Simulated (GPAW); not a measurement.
# 1 ML Co on Mo(001), 2 substrate layers: cost and accuracy of the plane-wave cutoff, part 2 of 2

Wanted: the cheapest choice of the plane-wave cutoff that holds the magnetic results of 1 ML Co on Mo(001), 2 substrate layers.

GPAW 26.7.0; LDA; plane waves with GPAW's PAW setups, scalar-relativistic.

So far, largest spin moment in the augmentation sphere (μB): step 2 (rung 1 (250 eV), start ferro +) 1.15; step 3 (rung 1 (250 eV), start antiferro q=(1/2,1/2,0) +-) 1.54; step 4 (rung 2 (325 eV), start ferro +) 1.18; step 5 (rung 2 (325 eV), start antiferro q=(1/2,1/2,0) +-) 1.55; step 6 (rung 3 (400 eV), start ferro +) 1.18.

## (7) Rung 3 (400 eV), start antiferro q=(1/2,1/2,0) +-

The input, order2.py:

```python
import json
import numpy as np
from ase import Atoms
from ase.parallel import paropen, parprint
from gpaw import GPAW

atoms = Atoms(['Mo', 'Mo', 'Mo', 'Mo', 'Co', 'Co'],
    cell=[[6.29366, 0.0, 0.0],
         [3.14683, 3.14683, 0.0],
         [0.0, 0.0, 16.942539]],
    scaled_positions=[[0.0, 0.0, 0.413161],
         [0.5, 0.0, 0.413161],
         [0.0, 0.5, 0.506029],
         [0.5, 0.5, 0.506029],
         [0.0, 0.0, 0.586839],
         [0.5, 0.0, 0.586839]],
    pbc=True,
    magmoms=[0.0, 0.0, 0.0, 0.0, 2.0, -2.0])
atoms.calc = GPAW(mode={'name': 'pw', 'ecut': 400},
    xc='LDA',
    kpts={'size': (4, 8, 1), 'gamma': True},
    occupations={'name': 'fermi-dirac', 'width': 0.1},
    convergence={'density': 1e-05, 'energy': 1e-05},
    maxiter=200,
    symmetry={'tolerance': 1e-4},
    txt='order2.txt')
e = atoms.get_potential_energy(force_consistent=True)
res = {'free_energy': e, 'energy_sigma0': atoms.get_potential_energy(), 'fermi_energy': atoms.calc.get_fermi_level()}
res['moments'] = atoms.get_magnetic_moments().tolist()
res['total'] = atoms.get_magnetic_moment()
parprint('site moments (muB):', np.round(res['moments'], 3))
parprint(f"total moment: {res['total']:.3f} muB")
parprint(f'free energy: {e:.6f} eV')
atoms.calc.write('order2.gpw')
with paropen('results.json', 'w') as f:
    json.dump(res, f)
```

Command:

```sh
OMP_NUM_THREADS=1 mpirun -n 2 gpaw python order2.py > order2.log
```

The program printed:

```text
UserWarning: Initial realspace grid (30,21,80) inconsistent with symmetries.
UserWarning: Initial realspace grid (30,21,80) inconsistent with symmetries.
UserWarning: Using symmetrized grid: (30,30,80).

UserWarning: Using symmetrized grid: (30,30,80).

site moments (muB): [ 0.198 -0.198 -0.    -0.     1.546 -1.546]
total moment: 0.000 muB
free energy: -58.341250 eV

--- order2.txt ---
Input parameters:
[...]
|         31 |        -1.185 |     1.000 |        -1.185 |     1.000 |
[...]
|         41 |         1.362 |     0.000 |         1.362 |     0.000 |
|         42 |         1.688 |     0.000 |         1.688 |     0.000 |
|         43 |         1.788 |     0.000 |         1.788 |     0.000 |
|        ... |               |           |               |           |
|         48 |         2.839 |     0.000 |         2.839 |     0.000 |

No gap
No difference between direct/indirect transitions

[key lines of the parts left out:]
Free energy:     -58.341250
Converged in 23 steps
dipole moment: (-104.523917, -40.449719, -0.082705)  # |e|*Ang
Fermi level: -0.109
```

Elapsed: 4 min, on 2 MPI ranks of Arm Neoverse V1, shared host; peak memory 0.76 GiB; 8 min of CPU time.

This step gave:

```
magnetization  : 0 μB
final state    : antiferromagnetic
largest moment : 1.546 μB
```

This start lies -81.1 meV a seeded atom from the first, a change of +0.2 meV since rung 2; its largest moment is 1.55 μB.

## (8) Rung 4 (500 eV), start ferro +

The input, order1.py:

```python
import json
import numpy as np
from ase import Atoms
from ase.parallel import paropen, parprint
from gpaw import GPAW

atoms = Atoms(['Mo', 'Mo', 'Co'],
    cell=[[3.14683, 0.0, 0.0],
         [0.0, 3.14683, 0.0],
         [0.0, 0.0, 16.942539]],
    scaled_positions=[[0.0, 0.0, 0.413161],
         [0.5, 0.5, 0.506029],
         [0.0, 0.0, 0.586839]],
    pbc=True,
    magmoms=[0.0, 0.0, 2.0])
atoms.calc = GPAW(mode={'name': 'pw', 'ecut': 500},
    xc='LDA',
    kpts={'size': (8, 8, 1), 'gamma': True},
    occupations={'name': 'fermi-dirac', 'width': 0.1},
    convergence={'density': 1e-05, 'energy': 1e-05},
    maxiter=200,
    symmetry={'tolerance': 1e-4},
    txt='order1.txt')
e = atoms.get_potential_energy(force_consistent=True)
res = {'free_energy': e, 'energy_sigma0': atoms.get_potential_energy(), 'fermi_energy': atoms.calc.get_fermi_level()}
res['moments'] = atoms.get_magnetic_moments().tolist()
res['total'] = atoms.get_magnetic_moment()
parprint('site moments (muB):', np.round(res['moments'], 3))
parprint(f"total moment: {res['total']:.3f} muB")
parprint(f'free energy: {e:.6f} eV')
atoms.calc.write('order1.gpw')
with paropen('results.json', 'w') as f:
    json.dump(res, f)
```

Command:

```sh
OMP_NUM_THREADS=1 mpirun -n 2 gpaw python order1.py > order1.log
```

The program printed:

```text
site moments (muB): [ 0.067 -0.006  1.18 ]
total moment: 1.312 muB
free energy: -29.361380 eV

--- order1.txt ---
Input parameters:
  mode=PW(ecut=500),
  convergence={'density': 1e-05, 'energy': 1e-05},
  kpts=MonkhorstPack(size=(8, 8, 1), gamma=True),
  maxiter=200,
  occupations=Occupations(name='fermi-dirac', width=0.1),
  symmetry=Symmetry(tolerance=0.0001),
  xc=XC(name='LDA')

Diagonalizing LCAO Hamiltonian
[...]
|         14 |        -1.789 |     1.000 |        -0.970 |     1.000 |
|         15 |        -1.752 |     1.000 |        -0.970 |     1.000 |
[...]
|         24 |         2.486 |     0.000 |         2.594 |     0.000 |
|         25 |         2.817 |     0.000 |         2.901 |     0.000 |
|         26 |         3.843 |     0.000 |         3.925 |     0.000 |
|         27 |         4.269 |     0.000 |         4.291 |     0.000 |

No gap
No difference between direct/indirect transitions

[key lines of the parts left out:]
Free energy:     -29.361380
Converged in 24 steps
dipole moment: (-20.216167, -20.216167, -0.043746)  # |e|*Ang
Fermi level: -0.126
```

It took 79 s on 2 MPI ranks; peak memory 0.51 GiB.

This step gave:

```
magnetization  : 1.312 μB
final state    : ferromagnetic
largest moment : 1.180 μB
```

The largest moment is that of rung 3, at 1.9 times its CPU time.

## (9) Rung 4 (500 eV), start antiferro q=(1/2,1/2,0) +-

order2.py is the script of step 7 with these lines changed:

```diff
@@ -18,3 +18,3 @@
     magmoms=[0.0, 0.0, 0.0, 0.0, 2.0, -2.0])
-atoms.calc = GPAW(mode={'name': 'pw', 'ecut': 400},
+atoms.calc = GPAW(mode={'name': 'pw', 'ecut': 500},
     xc='LDA',
```

Command:

```sh
OMP_NUM_THREADS=1 mpirun -n 2 gpaw python order2.py > order2.log
```

The program printed:

```text
UserWarning: Initial realspace grid (35,24,90) inconsistent with symmetries.
UserWarning: Initial realspace grid (35,24,90) inconsistent with symmetries.
UserWarning: Using symmetrized grid: (35,35,90).

UserWarning: Using symmetrized grid: (35,35,90).

site moments (muB): [ 0.197 -0.196 -0.    -0.     1.548 -1.548]
total moment: 0.000 muB
free energy: -58.884473 eV

--- order2.txt ---
Input parameters:
[...]
|         31 |        -1.184 |     1.000 |        -1.184 |     1.000 |
[...]
|         41 |         1.362 |     0.000 |         1.362 |     0.000 |
|         42 |         1.686 |     0.000 |         1.686 |     0.000 |
|         43 |         1.787 |     0.000 |         1.787 |     0.000 |
|        ... |               |           |               |           |
|         48 |         2.843 |     0.000 |         2.843 |     0.000 |

No gap
No difference between direct/indirect transitions

[key lines of the parts left out:]
Free energy:     -58.884473
Converged in 35 steps
dipole moment: (-104.507766, -40.442653, -0.081634)  # |e|*Ang
Fermi level: -0.109
```

The job ended after 9.8 min (2 MPI ranks; peak memory 0.99 GiB; 20 min of CPU time).

Numbers from this step:

| Item | Value |
| --- | --- |
| magnetization | 0 μB |
| final state | antiferromagnetic |
| largest moment | 1.548 μB |

This start lies -80.9 meV a seeded atom from the first, a change of +0.3 meV since rung 3; its largest moment is 1.55 μB.

## (10) Rung 5 (650 eV), start ferro +

order1.py is the script of step 8 with these lines changed:

```diff
@@ -15,3 +15,3 @@
     magmoms=[0.0, 0.0, 2.0])
-atoms.calc = GPAW(mode={'name': 'pw', 'ecut': 500},
+atoms.calc = GPAW(mode={'name': 'pw', 'ecut': 650},
     xc='LDA',
```

Command:

```sh
OMP_NUM_THREADS=1 mpirun -n 2 gpaw python order1.py > order1.log
```

The program printed:

```text
site moments (muB): [ 0.067 -0.006  1.18 ]
total moment: 1.311 muB
free energy: -29.456467 eV

--- order1.txt ---
Input parameters:
  mode=PW(ecut=650),
  convergence={'density': 1e-05, 'energy': 1e-05},
  kpts=MonkhorstPack(size=(8, 8, 1), gamma=True),
  maxiter=200,
  occupations=Occupations(name='fermi-dirac', width=0.1),
  symmetry=Symmetry(tolerance=0.0001),
  xc=XC(name='LDA')

Diagonalizing LCAO Hamiltonian
[...]
|         14 |        -1.789 |     1.000 |        -0.969 |     1.000 |
|         15 |        -1.752 |     1.000 |        -0.969 |     1.000 |
[...]
|         24 |         2.486 |     0.000 |         2.594 |     0.000 |
|         25 |         2.816 |     0.000 |         2.901 |     0.000 |
|         26 |         3.845 |     0.000 |         3.927 |     0.000 |
|         27 |         4.269 |     0.000 |         4.290 |     0.000 |

No gap
No difference between direct/indirect transitions

[key lines of the parts left out:]
Free energy:     -29.456467
Converged in 24 steps
dipole moment: (-20.212535, -20.212535, -0.043699)  # |e|*Ang
Fermi level: -0.126
```

It took 87 s on 2 MPI ranks; peak memory 0.61 GiB.

Read from the output:

```yaml
magnetization: 1.311 μB
final_state: ferromagnetic
largest_moment: 1.180 μB
```

The largest moment is that of rung 4, at 1.1 times its CPU time.

## (11) Rung 5 (650 eV), start antiferro q=(1/2,1/2,0) +-

order2.py is the script of step 9 with these lines changed:

```diff
@@ -18,3 +18,3 @@
     magmoms=[0.0, 0.0, 0.0, 0.0, 2.0, -2.0])
-atoms.calc = GPAW(mode={'name': 'pw', 'ecut': 500},
+atoms.calc = GPAW(mode={'name': 'pw', 'ecut': 650},
     xc='LDA',
```

Command:

```sh
OMP_NUM_THREADS=1 mpirun -n 2 gpaw python order2.py > order2.log
```

The program printed:

```text
UserWarning: Initial realspace grid (40,27,100) inconsistent with symmetries.
UserWarning: Initial realspace grid (40,27,100) inconsistent with symmetries.
UserWarning: Using symmetrized grid: (40,40,100).

UserWarning: Using symmetrized grid: (40,40,100).

site moments (muB): [ 0.196 -0.196 -0.    -0.     1.548 -1.548]
total moment: 0.000 muB
free energy: -59.074759 eV

--- order2.txt ---
Input parameters:
[...]
|         31 |        -1.184 |     1.000 |        -1.184 |     1.000 |
[...]
|         41 |         1.362 |     0.000 |         1.362 |     0.000 |
|         42 |         1.686 |     0.000 |         1.686 |     0.000 |
|         43 |         1.787 |     0.000 |         1.787 |     0.000 |
|        ... |               |           |               |           |
|         48 |         2.843 |     0.000 |         2.843 |     0.000 |

No gap
No difference between direct/indirect transitions

[key lines of the parts left out:]
Free energy:     -59.074759
Converged in 25 steps
dipole moment: (-104.493465, -40.435433, -0.081612)  # |e|*Ang
Fermi level: -0.109
```

It took 9.6 min on 2 MPI ranks; peak memory 1.3 GiB.

Numbers from this step:

- magnetization: 0 μB
- final state: antiferromagnetic
- largest moment: 1.548 μB

This start lies -80.9 meV a seeded atom from the first, a change of -0.1 meV since rung 4; its largest moment is 1.55 μB.

## (12) Rung 6 (800 eV), start ferro +

order1.py is the script of step 10 with these lines changed:

```diff
@@ -15,3 +15,3 @@
     magmoms=[0.0, 0.0, 2.0])
-atoms.calc = GPAW(mode={'name': 'pw', 'ecut': 650},
+atoms.calc = GPAW(mode={'name': 'pw', 'ecut': 800},
     xc='LDA',
```

Command:

```sh
OMP_NUM_THREADS=1 mpirun -n 2 gpaw python order1.py > order1.log
```

The program printed:

```text
site moments (muB): [ 0.067 -0.006  1.18 ]
total moment: 1.312 muB
free energy: -29.462329 eV

--- order1.txt ---
Input parameters:
  mode=PW(ecut=800),
  convergence={'density': 1e-05, 'energy': 1e-05},
  kpts=MonkhorstPack(size=(8, 8, 1), gamma=True),
  maxiter=200,
  occupations=Occupations(name='fermi-dirac', width=0.1),
  symmetry=Symmetry(tolerance=0.0001),
  xc=XC(name='LDA')

Diagonalizing LCAO Hamiltonian
[...]
|         14 |        -1.789 |     1.000 |        -0.969 |     1.000 |
|         15 |        -1.752 |     1.000 |        -0.969 |     1.000 |
[...]
|         24 |         2.486 |     0.000 |         2.594 |     0.000 |
|         25 |         2.816 |     0.000 |         2.901 |     0.000 |
|         26 |         3.844 |     0.000 |         3.926 |     0.000 |
|         27 |         4.271 |     0.000 |         4.292 |     0.000 |

No gap
No difference between direct/indirect transitions

[key lines of the parts left out:]
Free energy:     -29.462329
Converged in 23 steps
dipole moment: (-20.212938, -20.212938, -0.043704)  # |e|*Ang
Fermi level: -0.126
```

Run time: 2.3 min. Hardware: 2 MPI ranks; peak memory 0.7 GiB; 4.6 min of CPU time.

Numbers from this step:

| Quantity | Value |
| --- | --- |
| magnetization | 1.312 μB |
| final state | ferromagnetic |
| largest moment | 1.180 μB |

The largest moment is that of rung 5, at 1.6 times its CPU time.

## (13) Rung 6 (800 eV), start antiferro q=(1/2,1/2,0) +-

order2.py is the script of step 11 with these lines changed:

```diff
@@ -18,3 +18,3 @@
     magmoms=[0.0, 0.0, 0.0, 0.0, 2.0, -2.0])
-atoms.calc = GPAW(mode={'name': 'pw', 'ecut': 650},
+atoms.calc = GPAW(mode={'name': 'pw', 'ecut': 800},
     xc='LDA',
```

Command:

```sh
OMP_NUM_THREADS=1 mpirun -n 2 gpaw python order2.py > order2.log
```

The program printed:

```text
UserWarning: Initial realspace grid (42,30,112) inconsistent with symmetries.
UserWarning: Initial realspace grid (42,30,112) inconsistent with symmetries.
UserWarning: Using symmetrized grid: (42,42,112).

UserWarning: Using symmetrized grid: (42,42,112).

site moments (muB): [ 0.196 -0.196 -0.    -0.     1.548 -1.548]
total moment: 0.000 muB
free energy: -59.086508 eV

--- order2.txt ---
Input parameters:
[...]
|         31 |        -1.184 |     1.000 |        -1.184 |     1.000 |
[...]
|         41 |         1.362 |     0.000 |         1.362 |     0.000 |
|         42 |         1.686 |     0.000 |         1.686 |     0.000 |
|         43 |         1.787 |     0.000 |         1.787 |     0.000 |
|        ... |               |           |               |           |
|         48 |         2.843 |     0.000 |         2.843 |     0.000 |

No gap
No difference between direct/indirect transitions

[key lines of the parts left out:]
Free energy:     -59.086508
Converged in 25 steps
dipole moment: (-104.495043, -40.436213, -0.081626)  # |e|*Ang
Fermi level: -0.109
```

It took 13 min on 2 MPI ranks; peak memory 1.6 GiB; 27 min of CPU time.

Read from the output:

```yaml
magnetization: 0 μB
final_state: antiferromagnetic
largest_moment: 1.548 μB
```

This start lies -80.9 meV a seeded atom from the first, a change of -0.0 meV since rung 5; its largest moment is 1.55 μB.

## (14) A faulty input

An input with a fault is tried, to see how the program answers.

The input, run.py:

```python
import json
import numpy as np
from ase import Atoms
from ase.parallel import paropen, parprint
from gpaw import GPAW

atoms = Atoms(['Mo', 'Mo', 'Co'],
    cell=[[3.14683, 0.0, 0.0],
         [0.0, 3.14683, 0.0],
         [0.0, 0.0, 16.942539]],
    scaled_positions=[[0.0, 0.0, 0.413161],
         [0.5, 0.5, 0.506029],
         [0.0, 0.0, 0.586839]],
    pbc=True,
    magmoms=[0.0, 0.0, 2.0])
atoms.calc = GPAW(mode={'name': 'pw', 'ecut': 550},
    xc='LDA',
    kpts={'size': (8, 8, 1), 'gamma': True},
    occupation={'name': 'fermi-dirac', 'width': 0.1},
    convergence={'density': 1e-05, 'energy': 1e-05},
    maxiter=60,
    symmetry={'tolerance': 1e-4},
    txt='run.txt')
e = atoms.get_potential_energy(force_consistent=True)
res = {'free_energy': e, 'energy_sigma0': atoms.get_potential_energy(), 'fermi_energy': atoms.calc.get_fermi_level()}
res['moments'] = atoms.get_magnetic_moments().tolist()
res['total'] = atoms.get_magnetic_moment()
parprint('site moments (muB):', np.round(res['moments'], 3))
parprint(f"total moment: {res['total']:.3f} muB")
parprint(f'free energy: {e:.6f} eV')
atoms.calc.write('run.gpw')
with paropen('results.json', 'w') as f:
    json.dump(res, f)
```

Command:

```sh
OMP_NUM_THREADS=1 mpirun -n 2 gpaw python run.py > run.log
```

The program printed:

```text
TypeError: GPAW() got an unexpected keyword argument 'occupation'
```

It took 12 s on 2 MPI ranks; peak memory 0.26 GiB.

The input was rejected at the start.

The program's message: “TypeError: GPAW() got an unexpected keyword argument 'occupation'”

A key was misspelt on purpose.

The name must match the manual letter for letter.

## (15) The rungs together

Ladder, by row:

```
rung  cutoff (eV)  state from the first start  state from the second start  second less first (meV a seeded atom)  moment, first (μB)  moment, second (μB)  CPU time (s)
   1          250               ferromagnetic            antiferromagnetic                                 -81.59               1.148                1.537         321.6
   2          325               ferromagnetic            antiferromagnetic                                 -81.35               1.176                1.545         624.1
   3          400               ferromagnetic            antiferromagnetic                                 -81.12               1.178                1.546           563
   4          500               ferromagnetic            antiferromagnetic                                 -80.86                1.18                1.548          1338
   5          650               ferromagnetic            antiferromagnetic                                 -80.91                1.18                1.548          1326
   6          800               ferromagnetic            antiferromagnetic                                 -80.92                1.18                1.548          1886
```

## (16) Outcome

```json
{"range of the moment in the table, second start": "1.54 to 1.55 μB", "range of CPU time": "5.4 min to 31 min", "range of the energy difference": "-81.6 to -80.9 meV a seeded atom", "first rung from which all stay within 4.0 meV of the last": "1"}
```

**Reading.** From rung 1 on the result stays within 0.66 meV of the last rung, inside the margin of 4.0 meV set for it, at 17 % of the last rung's cost. The second start ends lower on every rung of the table; whether functional and cell give the true order is another question.

[Logs and program files are shortened in this print: banners, set-up blocks, solver, clock and traceback lines can be left out without a mark of their own.]

[Logs are printed without paths, hosts, clocks, repeated set-up lines and the standing remarks that a program may print on its own settings, such as how far it seeks lower states.]

[Hosts, paths, dates, database ids (printed as entryN), source tags and the programs' standing remarks are cut or masked in the printed files.]

[Where a cell is said to come from a database of computed structures, the database is the Materials Project.]
